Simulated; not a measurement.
# Simulated STM of Pd(531), part 2 of 3

Wanted: filled- and empty-state images of Pd(531).

Plane-wave DFT, PBEsol, built-in PAW (the session's first sound run).

So far, work function, upper face (eV): step 2 (relaxing the slab) 4.84.

### Step 3. Images and spectra

This step: plane-wave DFT, PBEsol, built-in PAW; Tersoff-Hamann images.

In the Tersoff-Hamann model the current follows the density of the states between the Fermi level and the bias, at the tip's place. That density is a faint tail, so the mesh is dense, empty bands are added and converged tightly, and narrow windows give the spectrum.

input.yaml

```yaml
crystal:
  lattice:
    - [4.76425755, 0.0, 0.0]
    - [-0.79404292, 4.6976213, 0.0]
    - [0.0, 0.0, 23.5753001018]
  atoms:
    - { symbol: Pd, position: [0.77142857, 0.62857143, 0.360546842] }
    - { symbol: Pd, position: [0.02857143, 0.17142857, 0.3884374736] }
    - { symbol: Pd, position: [0.28571429, 0.71428571, 0.4163281052] }
    - { symbol: Pd, position: [0.5409076212, 0.2528259008, 0.4396676819] }
    - { symbol: Pd, position: [0.794373814, 0.7953506652, 0.4702015457] }
    - { symbol: Pd, position: [0.0502765994, 0.3394280831, 0.4978167494] }
    - { symbol: Pd, position: [0.3100735284, 0.8903486227, 0.5240756813] }
    - { symbol: Pd, position: [0.5656827656, 0.4370803138, 0.5542886039] }
    - { symbol: Pd, position: [0.8149276914, 0.9716692218, 0.5825515307] }
    - { symbol: Pd, position: [0.0770406723, 0.51559821, 0.606226233] }
    - { symbol: Pd, position: [0.3265881088, 0.0545609663, 0.6300550089] }
kpoints:
  mp_grid: { grid: [14, 14, 1] }
hamiltonian:
  xc: pbesol
scf:
  occupations: { method: fermi_dirac, width: 0.05 }
  convergence: { dr2_threshold: 1.0e-09 }
  n_extra_bands: 23
efield:
  axis: 3
  dipole_correction: true
  ramp_position: 0.97
  ramp_width: 0.06
output:
  band_densities:
    - { e_range: [-0.3, 0] }
    - { e_range: [-1.0, 0] }
    - { e_range: [-2.0, 0] }
    - { e_range: [0, 0.3] }
    - { e_range: [0, 1.0] }
    - { e_range: [0, 2.0] }
    - { e_range: [-2.0, -1.8] }
    - { e_range: [-1.8, -1.6] }
    - { e_range: [-1.6, -1.4] }
    - { e_range: [-1.4, -1.2] }
    - { e_range: [-1.2, -1.0] }
    - { e_range: [-1.0, -0.8] }
    - { e_range: [-0.8, -0.6] }
    - { e_range: [-0.6, -0.4] }
    - { e_range: [-0.4, -0.2] }
    - { e_range: [-0.2, 0.0] }
    - { e_range: [0.0, 0.2] }
    - { e_range: [0.2, 0.4] }
    - { e_range: [0.4, 0.6] }
    - { e_range: [0.6, 0.8] }
    - { e_range: [0.8, 1.0] }
    - { e_range: [1.0, 1.2] }
    - { e_range: [1.2, 1.4] }
    - { e_range: [1.4, 1.6] }
    - { e_range: [1.6, 1.8] }
    - { e_range: [1.8, 2.0] }
  band_residual_tolerance: 0.0001
  dos: { projected: true, e_range: [-5, 4] }
  write_potential: true
  write_density: true
  volumetric_format: npy
```

Command:

```sh
dft run input.yaml --threads 4 --pin off --max-ram 6144MiB --backend cpu --events-out ev --progress --plain --runs-dir out
```

Numbers of over 12 decimals in the logs are rounded to 6 here.

Output:

```text
[...]
Crystal: 11 atoms, lattice volume = 527.631 Å³
Basis set: ecut = 420 eV, 10261 PW (Γ)
Bands: 122, of which v1, the nominal top of the filled ones, is band 99 counted from 1 (98 counted from 0)
Symmetry: 1 space group operations
[...]
k-points: 100 of 196 (time reversal used)
[...]
SCF iter   1: F=—  HF=-75967.491302 eV  |F-HF|=—  |Δ(HF+E_count)|=         —  Δρ=9.92e-3  dr2=1.27e0  ethr=1.77e-3  p=-0.009 e·Å  D=-3.24e-3 V/Å  ΔV_dip=0.08 eV  dr2_dipole=5.11e-3  V_vac-E_F(+/−)=4.64/4.56 eV  ⟨swp⟩=8.0  Hψ=54685  notcnv=0  defer=571
[...]
SCF iter  15: F=-75967.405437 eV  HF=-75967.405437 eV  |F-HF|=1.31e-10  |Δ(HF+E_count)|=  6.84e-10  Δρ=2.53e-7  dr2=6.46e-10  ethr=1.00e-12  p=-0.010 e·Å  D=-3.30e-3 V/Å  ΔV_dip=0.08 eV  dr2_dipole=1.33e-11  V_vac-E_F(+/−)=4.85/4.77 eV  ⟨swp⟩=4.0  Hψ=28207  notcnv=0
SCF 1 converged in 15 iterations: F = -75967.405437 eV  dr2 = 6.46e-10
[...]
WARN: The output density's exchange-correlation potential varies sharply where the density is thin. Do not read a vacuum level from v_tot or v_xc, or from such a field of the output density. On a cell that repeats whose density bears no net charge and no dipole along the vacuum's axis use v_es (v_loc + v_h of the components); under efield.dipole_correction with no amplitude use v_es + v_field, which holds any externa [...]
SCF converged after 15 iterations
Free energy (F): -75967.405437 eV
[...]
Internal energy: -75967.205896 eV  (E = F + TS)
E sigma→0 (E₀):  -75967.305666 eV
Entropy (-TS):   -0.199541 eV (-18.140 meV/atom)
Fermi energy:    2.702398 eV
Dipole field:    D = -0.003305 V/Å  (p = -0.009637 e·Å, saw-weighted, corrected)
Work function:   Φ+ = 4.8500 eV   Φ− = 4.7721 eV
[...]
--- Band table (eV; the first three rows and the last of 100) ---
  k-point 0: bands = [... 95 lower, 2.4024, 2.5308, 2.5783, 2.6149, 2.7044, 2.7313, 2.8721, 4.6021, ... 19 higher]
  k-point 1: bands = [... 95 lower, 2.4213, 2.4986, 2.5996, 2.6218, 2.6978, 2.7560, 2.8881, 4.5603, ... 19 higher]
  k-point 2: bands = [... 95 lower, 2.4413, 2.4983, 2.6153, 2.6471, 2.6948, 2.8074, 2.9520, 4.0029, ... 19 higher]
  k-point 99: bands = [... 95 lower, 2.5922, 2.6648, 2.7010, 2.7204, 2.8365, 3.0404, 3.4230, 3.6639, ... 19 higher]
--- Band densities, each state counted as filled ---
  window                                       electrons  max residual (eV)  cut levels
  e_range: [-0.3, 0]                            9.010204             4.9e-6           0
  e_range: [-1, 0]                             25.897959             4.9e-6           0
  e_range: [-2, 0]                             47.989796             4.9e-6           0
  e_range: [0, 0.3]                             5.204082             4.9e-5           0
  e_range: [0, 1]                               7.438776             4.9e-5           0
  e_range: [0, 2]                              10.316327             4.9e-5           0
  e_range: [-2, -1.8]                           4.663265             1.5e-6           0
  e_range: [-1.8, -1.6]                         4.306122             1.5e-6           0
  e_range: [-1.6, -1.4]                         3.867347             1.4e-6           0
  e_range: [-1.4, -1.2]                         4.622449             1.4e-6           0
  e_range: [-1.2, -1]                           4.632653             1.4e-6           0
  e_range: [-1, -0.8]                           4.887755             1.6e-6           0
  e_range: [-0.8, -0.6]                         4.867347             1.3e-6           0
  e_range: [-0.6, -0.4]                         4.806122             1.3e-6           0
  e_range: [-0.4, -0.2]                         5.367347             2.2e-6           0
  e_range: [-0.2, 0]                            5.969388             4.9e-6           0
  e_range: [0, 0.2]                             4.214286             4.5e-5           0
  e_range: [0.2, 0.4]                           1.387755             4.9e-5           0
  e_range: [0.4, 0.6]                           0.530612             4.5e-5           0
  e_range: [0.6, 0.8]                           0.785714             4.6e-5           0
  e_range: [0.8, 1]                             0.520408             4.1e-5           0
  e_range: [1, 1.2]                             0.510204             2.6e-5           0
  e_range: [1.2, 1.4]                           0.591837             4.4e-5           0
  e_range: [1.4, 1.6]                           0.632653             4.4e-5           0
  e_range: [1.6, 1.8]                           0.459184             4.9e-5           0
  e_range: [1.8, 2]                             0.683673             4.9e-5           0
```

It took 5.1 min on 4 threads of Arm Neoverse V2, shared host; peak memory 6 GiB.

This step gave:

* energy at zero smearing: -75967.3057 eV
* work function, upper face: 4.850 eV
* work function, lower face: 4.772 eV
* dipole along the normal: -0.009637 e·Å
* decay constant at -0.3 V: 1.291 Å⁻¹
* decay constant at -1 V: 1.296 Å⁻¹
* decay constant at -2 V: 1.318 Å⁻¹
* decay constant at +0.3 V: 1.113 Å⁻¹
* decay constant at +1 V: 1.112 Å⁻¹
* decay constant at +2 V: 1.020 Å⁻¹
* step between the vacuum levels: 0.07792 eV

Tip height over the top atom over a1 and a2. Constant current at the density 7.286e-05 e/Å^3, sample bias +1 V.

Ten even steps from '0' (3.22 Å) to '9' (3.73 Å):
```
5788998876433234
5678888765322234
5667777653211123
4566665532100123
3455554421000012
3445544321000012
3344444321000012
3344444332100112
3445555443211122
3456666654322223
4567777765433233
5677888876543334
5678999887543334
6789999987644344
6789999987643345
6789999876543335
```
Columns: a1 from 0 to 0.938; rows upwards: a2 from 0 to 0.938.

Tip height over the top atom over a1 and a2. Constant current at the density 1.685e-04 e/Å^3, sample bias +2 V.

Ten even steps from '0' (3.25 Å) to '9' (3.71 Å):
```
6789999876432234
5678888765322234
5677777653211123
4566766542100123
4556655431000013
3455554321000012
3445544321000012
3445544321100112
3455555432211123
4556666554322223
4567777665432233
5677888776543334
5678999876543334
6789999987543344
6789999987543345
6789999876543335
```
Columns: a1 from 0 to 0.938; rows upwards: a2 from 0 to 0.938.

Tip height over the top atom over a1 and a2. Constant current at the density 1.202e-05 e/Å^3, sample bias -0.3 V.

Ten even steps from '_' (3.08 Å) to '@' (3.80 Å):
```
++**##%%@@@@%%%%##**==--::..::==
++**##%%%%%%####**==--::....::--
==++**######****==--::..__..::--
==++********++==--::..____..::--
==++++++++++==--::..______..::--
==++++++++====--::..______..::--
==++++++++====--::..____....::--
==++++++++++====--::......::----
==++++++****++++==--::::::::----
==++******##****++++==--::::----
==++**####%%%%####**++----::----
++**##%%%%%%%%%%##**++==--::--==
++**##%%@@@@@@@@%%##**==--::--==
++##%%@@@@@@@@@@%%##**==--::--==
++##%%@@@@@@@@@@%%##**==--::--==
++##%%@@@@@@@@%%%%**++--::::::==
```
Columns: a1 from 0 to 0.938; rows upwards: a2 from 0 to 0.938.

Tip height over the top atom over a1 and a2. Constant current at the density 3.047e-05 e/Å^3, sample bias -1 V.

Ten even steps from '_' (3.18 Å) to '@' (3.74 Å):
```
**##%%@@@@@@@@%%%%**++==::::--==
++##%%%%@@@@%%%%##**==--::::--==
++**##%%%%%%%%##**==--::....::==
++****########**++--::..__..::--
==++********++++--::..____..::--
==++++****++++==::..______..::--
==++++++++++==--::..______..::--
====++++++++==--::..______..::--
====++++++++++==--::........::--
==++++********++==--::::..::::--
==++****######**++==----::::::--
==****##%%%%%%##**++==--::::::--
++**##%%%%@@%%%%##**++==--::--==
++**%%%%@@@@@@@@%%##++==------==
++##%%@@@@@@@@@@%%##**==------==
**##%%@@@@@@@@@@%%##++==--::--==
```
Columns: a1 from 0 to 0.938; rows upwards: a2 from 0 to 0.938.

Density over a1 and a2. Constant height 3.5 Å over the top atom, sample bias +1 V.

Values in units of 1e-4 e/Å³, 16 rows by 16 columns:
```
0.8 0.9 1.0 1.1 1.2 1.2 1.1 1.0 0.9 0.8 0.7 0.6 0.6 0.6 0.6 0.7
0.7 0.8 0.9 1.0 1.1 1.0 1.0 0.9 0.8 0.7 0.6 0.5 0.5 0.5 0.6 0.6
0.7 0.8 0.9 0.9 0.9 0.9 0.9 0.8 0.7 0.6 0.5 0.5 0.5 0.5 0.5 0.6
0.6 0.7 0.8 0.8 0.8 0.8 0.8 0.7 0.6 0.5 0.5 0.5 0.5 0.5 0.5 0.6
0.6 0.7 0.7 0.7 0.8 0.7 0.7 0.6 0.6 0.5 0.5 0.4 0.4 0.4 0.5 0.5
0.6 0.6 0.7 0.7 0.7 0.7 0.6 0.6 0.5 0.5 0.4 0.4 0.4 0.4 0.5 0.5
0.6 0.6 0.7 0.7 0.7 0.7 0.6 0.6 0.5 0.5 0.5 0.4 0.4 0.4 0.5 0.5
0.6 0.6 0.7 0.7 0.7 0.7 0.7 0.6 0.6 0.5 0.5 0.5 0.5 0.5 0.5 0.5
0.6 0.6 0.7 0.7 0.7 0.7 0.7 0.7 0.6 0.6 0.5 0.5 0.5 0.5 0.5 0.5
0.6 0.7 0.7 0.8 0.8 0.8 0.8 0.8 0.7 0.7 0.6 0.5 0.5 0.5 0.5 0.6
0.7 0.7 0.8 0.9 0.9 0.9 0.9 0.9 0.8 0.7 0.7 0.6 0.6 0.5 0.6 0.6
0.7 0.8 0.9 1.0 1.0 1.1 1.1 1.0 0.9 0.8 0.7 0.6 0.6 0.6 0.6 0.6
0.7 0.8 1.0 1.1 1.1 1.2 1.2 1.1 1.0 0.9 0.8 0.7 0.6 0.6 0.6 0.7
0.8 0.9 1.0 1.1 1.2 1.3 1.2 1.1 1.0 0.9 0.8 0.7 0.6 0.6 0.6 0.7
0.8 0.9 1.0 1.2 1.2 1.3 1.2 1.2 1.0 0.9 0.8 0.7 0.6 0.6 0.6 0.7
0.8 0.9 1.0 1.2 1.2 1.2 1.2 1.1 1.0 0.8 0.7 0.6 0.6 0.6 0.6 0.7
```
Columns: a1 from 0 to 0.938; rows upwards: a2 from 0 to 0.938.

Local density of states 4 A over the top atom against energy, zero at the Fermi level; values in e/(Å³ eV):

| energy (eV) | mean over the cell | over Pd (atom 11) |
| --- | --- | --- |
| -1.90 | 1.6e-6 | 2.1e-6 |
| -1.70 | 2.3e-6 | 3.6e-6 |
| -1.50 | 3.2e-6 | 5.3e-6 |
| -1.30 | 5.1e-6 | 7.7e-6 |
| -1.10 | 5.6e-6 | 7.6e-6 |
| -0.90 | 8.4e-6 | 1.2e-5 |
| -0.70 | 7.4e-6 | 1.1e-5 |
| -0.50 | 6.8e-6 | 1.1e-5 |
| -0.30 | 7.2e-6 | 1.2e-5 |
| -0.10 | 1.2e-5 | 2.6e-5 |
| 0.10 | 2.0e-5 | 3.2e-5 |
| 0.30 | 3.7e-5 | 5.5e-5 |
| 0.50 | 2.3e-5 | 3.5e-5 |
| 0.70 | 2.0e-5 | 3.3e-5 |
| 0.90 | 2.0e-5 | 3.2e-5 |
| 1.10 | 1.5e-5 | 2.3e-5 |
| 1.30 | 1.8e-5 | 2.3e-5 |
| 1.50 | 1.6e-5 | 2.0e-5 |
| 1.70 | 2.0e-5 | 2.9e-5 |
| 1.90 | 1.1e-4 | 1.5e-4 |

States from 0 to 1 eV. Table of planar mean of the window's density by height over the top atom:

| height over the top atom (Å) | planar mean of the window's density (e/Å³) |
| --- | --- |
| 1.50 | 0.00464 |
| 1.75 | 0.00289 |
| 2.00 | 0.00176 |
| 2.25 | 0.00105 |
| 2.50 | 6.3e-4 |
| 2.75 | 3.7e-4 |
| 3.00 | 2.2e-4 |
| 3.25 | 1.3e-4 |
| 3.50 | 7.3e-5 |
| 3.75 | 4.2e-5 |
| 4.00 | 2.4e-5 |
| 4.25 | 1.4e-5 |
| 4.50 | 7.9e-6 |
| 4.75 | 4.5e-6 |
| 5.00 | 2.5e-6 |
| 5.25 | 1.4e-6 |
| 5.50 | 8.2e-7 |
| 5.75 | 4.7e-7 |
| 6.00 | 2.7e-7 |
| 6.25 | 1.5e-7 |
| 6.50 | 8.7e-8 |
| 6.75 | 5.0e-8 |
| 7.00 | 2.9e-8 |

Projected DOS per atom over height of the atomic layer and energy from the Fermi level. Layers: Pd Pd Pd Pd Pd Pd Pd Pd Pd Pd Pd from below.

Values in states/eV, 22 rows by 11 columns, each cell a mean:
```
0.01 0.01 0.01 0.02 0.02 0.02 0.02 0.02 0.01 0.01 0.01
0.01 0.02 0.02 0.02 0.02 0.02 0.02 0.02 0.02 0.02 0.01
0.02 0.02 0.02 0.02 0.02 0.02 0.02 0.02 0.02 0.02 0.02
0.02 0.03 0.03 0.03 0.03 0.03 0.03 0.03 0.03 0.03 0.02
0.03 0.03 0.04 0.04 0.04 0.03 0.04 0.04 0.04 0.03 0.03
0.04 0.04 0.04 0.04 0.04 0.04 0.04 0.04 0.04 0.04 0.04
0.05 0.05 0.05 0.05 0.05 0.04 0.05 0.05 0.05 0.05 0.05
0.07 0.08 0.08 0.07 0.06 0.07 0.06 0.07 0.08 0.08 0.07
0.16 0.15 0.14 0.11 0.11 0.12 0.11 0.11 0.15 0.17 0.17
1.50 1.60 1.67 1.66 1.70 1.74 1.75 1.65 1.60 1.58 1.60
2.99 2.78 2.16 2.32 2.23 2.38 2.01 2.24 2.14 2.60 2.53
3.27 2.38 1.55 2.23 1.49 1.45 1.59 2.30 1.72 2.38 3.05
2.76 2.11 2.08 1.51 1.79 1.72 1.82 1.59 2.23 2.12 2.30
2.43 2.32 1.82 1.16 1.44 1.54 1.45 1.20 1.90 2.37 2.14
3.47 2.22 1.68 1.83 1.37 1.40 1.43 1.76 1.70 2.26 2.76
2.32 2.30 2.22 2.08 1.94 1.97 1.67 2.18 2.19 2.20 2.32
1.80 2.11 2.30 1.99 2.07 2.14 1.98 1.82 2.17 1.90 2.15
1.42 2.18 1.98 2.18 1.55 1.56 1.54 2.08 1.98 2.12 2.05
0.75 1.39 1.61 1.71 1.44 1.22 1.36 1.74 1.60 1.49 1.18
0.51 1.07 1.84 1.74 1.85 1.71 1.84 1.73 1.77 1.21 0.73
0.44 0.83 1.56 1.74 2.50 2.72 2.65 1.84 1.49 0.95 0.63
0.28 0.60 1.25 1.55 2.22 2.16 2.49 1.59 1.20 0.68 0.48
```
Columns: height of the atomic layer (Å) from 8.5 to 14.9 (not evenly spaced); rows upwards: energy from the Fermi level (eV) from -4.97 to 3.92.

Band density in the cb plane at fractional x = 0.050, with atoms of Pd within 0.2 Å of it.

Ten steps, logarithmic in the rise over the least value, from '0' (0.00 Å⁻³) to '9' (0.57 Å⁻³), each cell a mean:
```
00000000001112332111111111232111110000000000
00000000001111111112211221111111110000000000
00000000001111012211211221112111110000000000
00000000001221123321111111135532210000000000
00000000001121123210111100368865310000000000
00000000001111112211344311489987421000000000
00000000000111111103687741489997421000000000
00000000000112332114799962268875310000000000
00000000001235775215899862135543210000000000
00000000001357997415899851012211100000000000
00000000002469998513567631111111100000000000
00000000001357898510223211222111110000000000
00000000001235675310100001232112110000000000
```
Columns run along c (16.0 Å, from fractional 0.16 to 0.84 of the cell), rows up along b (4.8 Å). Atoms in or near the plane, at fractional coordinates: Pd at (0.39, 0.17), Pd at (0.50, 0.34), Pd at (0.61, 0.52).

Band density in the cb plane at fractional x = 0.050, with atoms of Pd within 0.2 Å of it.

Values in Å⁻³, 7 rows by 16 columns, each cell a mean:
```
0.0 0.0 0.0 0.0 0.0 0.0 0.0 0.0 0.0 0.0 0.0 0.0 0.0 0.0 0.0 0.0
0.0 0.0 0.0 0.0 0.0 0.0 0.0 0.0 0.0 0.0 0.0 0.0 0.0 0.0 0.0 0.0
0.0 0.0 0.0 0.0 0.0 0.0 0.0 0.0 0.0 0.1 0.7 0.2 0.0 0.0 0.0 0.0
0.0 0.0 0.0 0.0 0.0 0.0 0.0 0.3 0.3 0.1 1.2 0.4 0.0 0.0 0.0 0.0
0.0 0.0 0.0 0.0 0.1 0.4 0.1 0.7 0.8 0.0 0.3 0.1 0.0 0.0 0.0 0.0
0.0 0.0 0.0 0.0 0.3 1.3 0.2 0.3 0.3 0.0 0.0 0.0 0.0 0.0 0.0 0.0
0.0 0.0 0.0 0.0 0.1 0.6 0.1 0.0 0.0 0.0 0.0 0.0 0.0 0.0 0.0 0.0
```
Columns run along c (16.0 Å, from fractional 0.16 to 0.84 of the cell), rows up along b (4.8 Å). Atoms in or near the plane, at fractional coordinates: Pd at (0.39, 0.17), Pd at (0.50, 0.34), Pd at (0.61, 0.52).

Band density in the cb plane at fractional x = 0.050, with atoms of Pd within 0.2 Å of it.

Ten steps, logarithmic in the rise over the least value, from '0' (0.0 Å⁻³) to '9' (2.7 Å⁻³), each cell a mean:
```
00000000001123332112221222232222210000000000
00000000001122211122222222221122110000000000
00000000001222222222222222112222110000000000
00000000001222223322111111234543210000000000
00000000001222223321112111467875310000000000
00000000001222222222234322589986310000000000
00000000001122221113577632589996420000000000
00000000001223443224799752468875310000000000
00000000001246775324799852245553210000000000
00000000001358998533688752122322110000000000
00000000001368999632466532122222110000000000
00000000001358998521233212232222210000000000
00000000001246765311111112333222210000000000
```
Columns run along c (16.0 Å, from fractional 0.16 to 0.84 of the cell), rows up along b (4.8 Å). Atoms in or near the plane, at fractional coordinates: Pd at (0.39, 0.17), Pd at (0.50, 0.34), Pd at (0.61, 0.52).

By hand: a state at energy E under a flat barrier decays with κ = 0.512 √(barrier in eV) Å⁻¹. For the window at +0.3 V the mean barrier is 4.85 − (+0.15) = 4.70 eV, so κ = 1.11 Å⁻¹ for states at the zone centre; the fit gives 1.11 Å⁻¹. The two agree.

Over the biases and setpoints the corrugation runs from 0.46 to 0.73 Å.

[end of part 2 of 3]

[Logs are printed without paths, hosts, clocks, repeated set-up lines and the standing remarks that a program may print on its own settings, such as how far it seeks lower states.]

[Hosts, paths, dates, database ids (printed as entryN), source tags and the programs' standing remarks are cut or masked in the printed files.]
